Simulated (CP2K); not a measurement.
## Inner-shell spectrum of ammonium dihydrate

Aim: the absorption lines of gas-phase ammonium dihydrate (N K and O K edges), atom by atom, and how they depend on functional, basis and the core-level correction.

Calculated with CP2K 2026.2; linear-response TDDFT with core-valence separation, all-electron GAPW.

Report form: the programs' logs are mostly left out.

## 1. Starting point

Bond lengths: N1–H4 1.042 Å, N1–H5 1.019 Å, N1–H6 1.019 Å, N1–H7 1.042 Å, O2–H8 0.981 Å, O2–H9 0.981 Å, O3–H10 0.981 Å, O3–H11 0.981 Å. Angles: H4–N1–H5 109.4°, H4–N1–H6 109.2°, H4–N1–H7 107.7°, H5–N1–H6 111.9°, H5–N1–H7 109.2°, H6–N1–H7 109.4°, H8–O2–H9 99.4°, H10–O3–H11 99.4°.

## 2. Relaxing the start structure

The start structure is a rough guess, built from the bonding pattern.

File run.inp:

```
&GLOBAL
  PROJECT mol
  RUN_TYPE GEO_OPT
  PRINT_LEVEL LOW
  PREFERRED_DIAG_LIBRARY SCALAPACK
&END GLOBAL
&MOTION
  &GEO_OPT
    OPTIMIZER BFGS
    MAX_ITER 160
    MAX_FORCE 1.0E-3
    RMS_FORCE 6.0E-4
    MAX_DR 2.0E-2
    RMS_DR 1.0E-2
  &END GEO_OPT
&END MOTION
&FORCE_EVAL
  &DFT
    BASIS_SET_FILE_NAME BASIS_MOLOPT_UZH
    POTENTIAL_FILE_NAME POTENTIAL_UZH
    CHARGE 1
    &MGRID
      CUTOFF 320
      REL_CUTOFF 40
    &END MGRID
    &POISSON
      PERIODIC NONE
      PSOLVER WAVELET
    &END POISSON
    &SCF
      EPS_SCF 1.0E-6
      MAX_SCF 60
    &END SCF
    &XC
      &XC_FUNCTIONAL PBE
      &END XC_FUNCTIONAL
    &END XC
  &END DFT
  &SUBSYS
    &CELL
      ABC 12 12 12
      PERIODIC NONE
    &END CELL
    &TOPOLOGY
      &CENTER_COORDINATES
      &END CENTER_COORDINATES
    &END TOPOLOGY
    &COORD
      N     0.043100    0.925200    0.094300
      O    -1.794600   -0.565700    1.181400
      O     1.745800   -0.479100   -1.287900
      H    -0.681000    0.298800    0.504300
      H    -0.401500    1.585000   -0.543000
      H     0.540700    1.399300    0.847200
      H     0.710300    0.330200   -0.440200
      H    -2.752300   -0.401000    1.318400
      H    -1.725300   -1.455400    1.589700
      H     1.598800   -1.258200   -1.866300
      H     2.715900   -0.379100   -1.397900
    &END COORD
    &KIND N
      BASIS_SET TZV2P-MOLOPT-PBE-GTH-q5
      POTENTIAL GTH-PBE-q5
    &END KIND
    &KIND O
      BASIS_SET TZV2P-MOLOPT-PBE-GTH-q6
      POTENTIAL GTH-PBE-q6
    &END KIND
    &KIND H
      BASIS_SET TZV2P-MOLOPT-PBE-GTH-q1
      POTENTIAL GTH-PBE-q1
    &END KIND
  &END SUBSYS
&END FORCE_EVAL
```

The run is started by

```sh
OMP_NUM_THREADS=2 cp2k.psmp -i run.inp -o run.out
```

It took 1.8 min on 2 threads of Arm Neoverse V1, shared host; peak memory 0.93 GiB.

The optimisation converged. Bond lengths (Å): N–H 1.025 to 1.063, O–H 0.973.

## 3. N K edge, PBEh(45%), aug-cc-pVDZ

These atoms are excited: N1 (bonded to 4 H, gives 2 H bonds).

File run.inp:

```
&GLOBAL
  PROJECT mol
  RUN_TYPE ENERGY
  PRINT_LEVEL LOW
  PREFERRED_DIAG_LIBRARY SCALAPACK
&END GLOBAL
&FORCE_EVAL
  &DFT
    BASIS_SET_FILE_NAME EMSL_BASIS_SETS
    POTENTIAL_FILE_NAME POTENTIAL
    AUTO_BASIS RI_XAS MEDIUM
    CHARGE 1
    &MGRID
      CUTOFF 300
      REL_CUTOFF 50
      NGRIDS 5
    &END MGRID
    &QS
      METHOD GAPW
    &END QS
    &POISSON
      PERIODIC NONE
      PSOLVER WAVELET
    &END POISSON
    &SCF
      SCF_GUESS ATOMIC
      EPS_SCF 1.0E-07
      MAX_SCF 60
    &END SCF
    &XC
      &XC_FUNCTIONAL
        &HYB_GGA_XC_PBEH
          _BETA 0.45
        &END HYB_GGA_XC_PBEH
      &END XC_FUNCTIONAL
      &HF
        FRACTION 0.45
        &MEMORY
          MAX_MEMORY 4800
        &END MEMORY
      &END HF
    &END XC
    &XAS_TDP
      &DONOR_STATES
        DEFINE_EXCITED BY_INDEX
        ATOM_LIST 1
        STATE_TYPES 1s
        N_SEARCH 3
        LOCALIZE
      &END DONOR_STATES
      TAMM_DANCOFF T
      N_EXCITED 24
      GRID N 150 200
      &KERNEL
        RI_REGION 3
        &XC_FUNCTIONAL
          &HYB_GGA_XC_PBEH
            _BETA 0.45
          &END HYB_GGA_XC_PBEH
        &END XC_FUNCTIONAL
        &EXACT_EXCHANGE
          FRACTION 0.45
        &END EXACT_EXCHANGE
      &END KERNEL
    &END XAS_TDP
    &LOCALIZE
    &END LOCALIZE
  &END DFT
  &SUBSYS
    &CELL
      ABC 14 14 14
      PERIODIC NONE
    &END CELL
    &TOPOLOGY
      &CENTER_COORDINATES
      &END CENTER_COORDINATES
    &END TOPOLOGY
    &COORD
      N     0.036188    0.939371    0.090195
      O    -1.845640   -0.604551    1.243606
      O     1.807549   -0.515443   -1.339794
      H    -0.711557    0.321564    0.524108
      H    -0.398961    1.626695   -0.533753
      H     0.528057    1.442083    0.836816
      H     0.732304    0.357550   -0.462377
      H    -2.793636   -0.401832    1.331423
      H    -1.734070   -1.496402    1.617114
      H     1.610471   -1.288771   -1.897192
      H     2.769295   -0.380263   -1.410144
    &END COORD
    &KIND N
      BASIS_SET aug-cc-pVDZ
      POTENTIAL ALL
    &END KIND
    &KIND O
      BASIS_SET aug-cc-pVDZ
      POTENTIAL ALL
    &END KIND
    &KIND H
      BASIS_SET aug-cc-pVDZ
      POTENTIAL ALL
    &END KIND
  &END SUBSYS
&END FORCE_EVAL
```

The job ended after 50 s (2 threads; peak memory 1.6 GiB).

141 basis functions. The leading line of an atom is its first one with 35 % of the strongest within 2.5 eV of its lowest line over the strength cut. The first lines with a strength over 0.0015, states within 0.01 eV together:

| atom | energy (eV) | states | strength, one atom |
| --- | --- | --- | --- |
| N1 (bonded to 4 H, gives 2 H bonds) | 399.98 | 1 | 0.0091 |
|  | 400.89 | 1 | 0.0411 |
|  | 401.86 | 1 | 0.0194 |
|  | 402.21 | 1 | 0.0148 |
|  | 404.26 | 1 | 0.0120 |
|  | 404.61 | 1 | 0.0176 |
|  | 404.69 | 1 | 0.0097 |

On this uncorrected scale the thresholds (GW2X ionisation energy less its shift, from the run below) lie at N1 407.5 eV; lines above them are discretised continuum.

Broadened with Gaussians of full width 0.5 eV, alike atoms added (oscillator strength per eV; rows of zeros left out):

| E (eV) | sum |
| --- | --- |
| 399.50 | 0.001 |
| 399.75 | 0.009 |
| 400.00 | 0.017 |
| 400.25 | 0.009 |
| 400.50 | 0.016 |
| 400.75 | 0.063 |
| 401.00 | 0.067 |
| 401.25 | 0.019 |
| 401.50 | 0.010 |
| 401.75 | 0.034 |
| 402.00 | 0.047 |
| 402.25 | 0.034 |
| 402.50 | 0.011 |
| 402.75 | 0.001 |
| 403.00 | 0.002 |
| 403.25 | 0.004 |
| 403.50 | 0.003 |
| 403.75 | 0.002 |
| 404.00 | 0.011 |
| 404.25 | 0.033 |
| 404.50 | 0.054 |
| 404.75 | 0.048 |
| 405.00 | 0.019 |
| 405.25 | 0.011 |
| 405.50 | 0.018 |
| 405.75 | 0.013 |
| 406.00 | 0.015 |
| 406.25 | 0.017 |
| 406.50 | 0.013 |
| 406.75 | 0.016 |
| 407.00 | 0.015 |
| 407.25 | 0.005 |
| 407.50 | 0.001 |

## 4. GW2X correction, N K edge

Changed: GW2X switched on. The orbitals of the earlier run with this functional and basis are copied in, so most of the SCF is skipped.

Changes to run.inp since step 3:

```diff
@@ -25,3 +25,3 @@
     &SCF
-      SCF_GUESS ATOMIC
+      SCF_GUESS RESTART
       EPS_SCF 1.0E-07
@@ -64,2 +64,4 @@
       &END KERNEL
+      &GW2X
+      &END GW2X
     &END XAS_TDP
```

Run time: 15 s. Hardware: 2 threads; peak memory 1.6 GiB.

The closing ENERGY line (-208.673 Ha) differs from the SCF total energy (-209.629 Ha); it is printed after the GW2X step and isn't used here.

Against PBEh(45%) in aug-cc-pVDZ, the leading line moves by +6.48 eV, to 407.37 eV.

| atom | GW2X shift (eV) | core ionisation energy (eV) | leading line (eV) | term value (eV) |
| --- | --- | --- | --- | --- |
| N1 | 6.48 | 413.99 | 407.37 | 6.62 |

## 5. O K edge, PBEh(45%), aug-cc-pVDZ

These atoms are excited: O2 (bonded to 2 H, takes 1 H bond) and O3 (bonded to 2 H, takes 1 H bond).

Changes to run.inp since step 4:

```diff
@@ -45,4 +45,4 @@
         DEFINE_EXCITED BY_INDEX
-        ATOM_LIST 1
-        STATE_TYPES 1s
+        ATOM_LIST 2 3
+        STATE_TYPES 1s 1s
         N_SEARCH 3
@@ -52,3 +52,3 @@
       N_EXCITED 24
-      GRID N 150 200
+      GRID O 150 200
       &KERNEL
@@ -64,4 +64,2 @@
       &END KERNEL
-      &GW2X
-      &END GW2X
     &END XAS_TDP
```

Elapsed: 16 s, on 2 threads; peak memory 1.6 GiB.

141 basis functions. The leading line of an atom is its first one with 35 % of the strongest within 2.5 eV of its lowest line over the strength cut. The first lines with a strength over 0.0015, states within 0.01 eV together:

| atom | energy (eV) | states | strength, one atom |
| --- | --- | --- | --- |
| O2 (bonded to 2 H, takes 1 H bond) | 530.76 | 1 | 0.0105 |
|  | 532.20 | 1 | 0.0365 |
|  | 532.58 | 1 | 0.0074 |
|  | 533.64 | 1 | 0.0058 |
|  | 533.97 | 1 | 0.0039 |
|  | 534.48 | 1 | 0.0035 |
|  | 534.63 | 1 | 0.0035 |
| O3 (bonded to 2 H, takes 1 H bond) | 530.75 | 1 | 0.0105 |
|  | 532.19 | 1 | 0.0365 |
|  | 532.56 | 1 | 0.0074 |
|  | 533.62 | 1 | 0.0057 |
|  | 533.96 | 1 | 0.0039 |
|  | 534.46 | 1 | 0.0036 |
|  | 534.60 | 1 | 0.0036 |

On this uncorrected scale the thresholds (GW2X ionisation energy less its shift, from the run below) lie at O2 538.2 and O3 538.2 eV; lines above them are discretised continuum.

Broadened with Gaussians of full width 0.5 eV, alike atoms added (oscillator strength per eV; rows of zeros left out):

| E (eV) | sum | O2 | O3 |
| --- | --- | --- | --- |
| 530.25 | 0.002 | 0.001 | 0.001 |
| 530.50 | 0.020 | 0.010 | 0.010 |
| 530.75 | 0.039 | 0.020 | 0.020 |
| 531.00 | 0.020 | 0.010 | 0.010 |
| 531.25 | 0.003 | 0.001 | 0.001 |
| 531.50 | 0.001 | 0.000 | 0.000 |
| 531.75 | 0.015 | 0.007 | 0.008 |
| 532.00 | 0.090 | 0.044 | 0.046 |
| 532.25 | 0.142 | 0.071 | 0.071 |
| 532.50 | 0.076 | 0.039 | 0.038 |
| 532.75 | 0.024 | 0.012 | 0.011 |
| 533.00 | 0.004 | 0.002 | 0.002 |
| 533.25 | 0.005 | 0.002 | 0.003 |
| 533.50 | 0.020 | 0.009 | 0.010 |
| 533.75 | 0.027 | 0.014 | 0.013 |
| 534.00 | 0.020 | 0.010 | 0.010 |
| 534.25 | 0.017 | 0.008 | 0.009 |
| 534.50 | 0.027 | 0.013 | 0.014 |
| 534.75 | 0.025 | 0.013 | 0.012 |
| 535.00 | 0.017 | 0.008 | 0.008 |
| 535.25 | 0.008 | 0.004 | 0.004 |
| 535.50 | 0.006 | 0.003 | 0.003 |
| 535.75 | 0.022 | 0.010 | 0.011 |
| 536.00 | 0.056 | 0.027 | 0.029 |
| 536.25 | 0.063 | 0.032 | 0.031 |
| 536.50 | 0.043 | 0.022 | 0.021 |
| 536.75 | 0.019 | 0.010 | 0.009 |
| 537.00 | 0.008 | 0.004 | 0.004 |
| 537.25 | 0.006 | 0.003 | 0.003 |
| 537.50 | 0.006 | 0.003 | 0.003 |
| 537.75 | 0.009 | 0.004 | 0.004 |
| 538.00 | 0.008 | 0.004 | 0.004 |
| 538.25 | 0.002 | 0.001 | 0.001 |
| 538.75 | 0.001 | 0.000 | 0.000 |

## 6. GW2X correction, O K edge

Changed: GW2X switched on. The orbitals of the earlier run with this functional and basis are copied in, so most of the SCF is skipped.

Changes to run.inp since step 5:

```diff
@@ -64,2 +64,4 @@
       &END KERNEL
+      &GW2X
+      &END GW2X
     &END XAS_TDP
```

Run time: 17 s. Hardware: 2 threads; peak memory 1.6 GiB; 29 s of CPU time.

The closing ENERGY line (-208.673 Ha) differs from the SCF total energy (-209.629 Ha); it is printed after the GW2X step and isn't used here.

Against PBEh(45%) in aug-cc-pVDZ, the leading lines move by +6.06 eV (O2, to 538.26) and +6.06 eV (O3, to 538.25).

| atom | GW2X shift (eV) | core ionisation energy (eV) | leading line (eV) | term value (eV) |
| --- | --- | --- | --- | --- |
| O2 | 6.05 | 544.27 | 538.26 | 6.01 |
| O3 | 6.05 | 544.25 | 538.25 | 6.00 |

## 7. Another functional, N K edge

Changed: functional from PBEh(45%) to PBE.

Changes to run.inp since step 3:

```diff
@@ -31,12 +31,5 @@
       &XC_FUNCTIONAL
-        &HYB_GGA_XC_PBEH
-          _BETA 0.45
-        &END HYB_GGA_XC_PBEH
+        &PBE
+        &END PBE
       &END XC_FUNCTIONAL
-      &HF
-        FRACTION 0.45
-        &MEMORY
-          MAX_MEMORY 4800
-        &END MEMORY
-      &END HF
     &END XC
@@ -56,9 +49,5 @@
         &XC_FUNCTIONAL
-          &HYB_GGA_XC_PBEH
-            _BETA 0.45
-          &END HYB_GGA_XC_PBEH
+          &PBE
+          &END PBE
         &END XC_FUNCTIONAL
-        &EXACT_EXCHANGE
-          FRACTION 0.45
-        &END EXACT_EXCHANGE
       &END KERNEL
```

Wall time 34 s (2 threads); peak memory 1.3 GiB; 56 s of CPU time.

Against PBEh(45%) in aug-cc-pVDZ, the leading line moves by -16.89 eV, to 384.00 eV; the strength of N1's goes from 0.0411 to 0.0063, so the two may not be the same state. The next line of N1 over the strength cut lies 0.71 eV higher, against 0.97.

## 8. Another basis, N K edge

Changed: basis from aug-cc-pVDZ to pc-1.

Changes to run.inp since step 3:

```diff
@@ -91,3 +91,3 @@
     &KIND N
-      BASIS_SET aug-cc-pVDZ
+      BASIS_SET pc-1
       POTENTIAL ALL
@@ -95,3 +95,3 @@
     &KIND O
-      BASIS_SET aug-cc-pVDZ
+      BASIS_SET pc-1
       POTENTIAL ALL
@@ -99,3 +99,3 @@
     &KIND H
-      BASIS_SET aug-cc-pVDZ
+      BASIS_SET pc-1
       POTENTIAL ALL
```

Elapsed: 30 s, on 2 threads; peak memory 1.4 GiB.

Against PBEh(45%) in aug-cc-pVDZ, the leading line moves by -0.18 eV, to 400.71 eV; the strength of N1's goes from 0.0411 to 0.0466. The next line of N1 over the strength cut lies 1.35 eV higher, against 0.97.

| atom | energy (eV) | states | strength, one atom |
| --- | --- | --- | --- |
| N1 (bonded to 4 H, gives 2 H bonds) | 399.83 | 1 | 0.0114 |
|  | 400.71 | 1 | 0.0466 |
|  | 402.06 | 1 | 0.0262 |
|  | 402.48 | 1 | 0.0250 |

## 9. Another functional, O K edge

Changed: functional from PBEh(45%) to PBE. The orbitals of the earlier run with this functional and basis are copied in, so most of the SCF is skipped.

Changes to run.inp since step 5:

```diff
@@ -31,12 +31,5 @@
       &XC_FUNCTIONAL
-        &HYB_GGA_XC_PBEH
-          _BETA 0.45
-        &END HYB_GGA_XC_PBEH
+        &PBE
+        &END PBE
       &END XC_FUNCTIONAL
-      &HF
-        FRACTION 0.45
-        &MEMORY
-          MAX_MEMORY 4800
-        &END MEMORY
-      &END HF
     &END XC
@@ -56,9 +49,5 @@
         &XC_FUNCTIONAL
-          &HYB_GGA_XC_PBEH
-            _BETA 0.45
-          &END HYB_GGA_XC_PBEH
+          &PBE
+          &END PBE
         &END XC_FUNCTIONAL
-        &EXACT_EXCHANGE
-          FRACTION 0.45
-        &END EXACT_EXCHANGE
       &END KERNEL
```

It took 10 s on 2 threads; peak memory 1.3 GiB.

For O2 and O3 the rule picks another line of the list in the two runs, so no shift is given.

## 10. Another basis, O K edge

Changed: basis from aug-cc-pVDZ to pc-1. The orbitals of the earlier run with this functional and basis are copied in, so most of the SCF is skipped.

Changes to run.inp since step 5:

```diff
@@ -91,3 +91,3 @@
     &KIND N
-      BASIS_SET aug-cc-pVDZ
+      BASIS_SET pc-1
       POTENTIAL ALL
@@ -95,3 +95,3 @@
     &KIND O
-      BASIS_SET aug-cc-pVDZ
+      BASIS_SET pc-1
       POTENTIAL ALL
@@ -99,3 +99,3 @@
     &KIND H
-      BASIS_SET aug-cc-pVDZ
+      BASIS_SET pc-1
       POTENTIAL ALL
```

Run time: 8.6 s. Hardware: 2 threads; peak memory 1.4 GiB.

Against PBEh(45%) in aug-cc-pVDZ, the leading lines move by -0.44 eV (O2, to 531.76) and -0.44 eV (O3, to 531.75); the strength of O2's goes from 0.0365 to 0.0434. The next line of O2 over the strength cut lies 0.82 eV higher, against 0.38.

| atom | energy (eV) | states | strength, one atom |
| --- | --- | --- | --- |
| O2 (bonded to 2 H, takes 1 H bond) | 530.35 | 1 | 0.0126 |
|  | 531.76 | 1 | 0.0434 |
|  | 532.58 | 1 | 0.0076 |
|  | 535.50 | 1 | 0.0175 |
| O3 (bonded to 2 H, takes 1 H bond) | 530.34 | 1 | 0.0125 |
|  | 531.75 | 1 | 0.0434 |
|  | 532.56 | 1 | 0.0076 |
|  | 535.46 | 1 | 0.0175 |

## 11. The N K edge level by level

| level | exact exchange (%) | N1 (eV) |
| --- | --- | --- |
| PBE | 0 | 384.00* |
| PBEh(45%) | 45 | 400.89* |
| PBEh(45%) + GW2X | 45 | 407.37* |

Leading lines; a star marks one with a weaker line over the strength cut below it.

## 12. The O K edge level by level

| level | exact exchange (%) | O2 (eV) | O3 (eV) |
| --- | --- | --- | --- |
| PBE | 0 | 512.04 | 512.02 |
| PBEh(45%) | 45 | 532.20* | 532.19* |
| PBEh(45%) + GW2X | 45 | 538.26* | 538.25* |

Leading lines; a star marks one with a weaker line over the strength cut below it.

## 13. Results

```json
{"N 1s ionisation energy, PBEh(45%) + GW2X": "N1 413.99 eV", "O 1s ionisation energy, PBEh(45%) + GW2X": "O2 544.27 and O3 544.25 eV", "N K edge, leading lines, PBEh(45%) + GW2X": "N1 407.37 eV", "O K edge, leading lines, PBEh(45%) + GW2X": "O2 538.26 eV and O3 538.25 eV"}
```

In words: At PBEh(45%) + GW2X the leading lines run from O3 (bonded to 2 H, takes 1 H bond) to O2 (bonded to 2 H, takes 1 H bond) over 0.01 eV. Lines are vertical, at one geometry, with no vibrational structure. GW2X ionisation energies and lines can be off by 1 to 2 eV either way, and a good line position may hide errors that cancel. These values hold no scalar relativity, about 0.2 eV for N 1s. Rydberg lines, and the discretised continuum above threshold, depend on the basis and the box. This is one low-energy arrangement of the cluster, relaxed without a dispersion correction; others exist. The ion (charge +1) is isolated, with no counter-ion or solvent.

[Logs are printed without paths, hosts, clocks, repeated set-up lines and the standing remarks that a program may print on its own settings, such as how far it seeks lower states.]

[Hosts, paths, dates, database ids (printed as entryN), source tags and the programs' standing remarks are cut or masked in the printed files.]
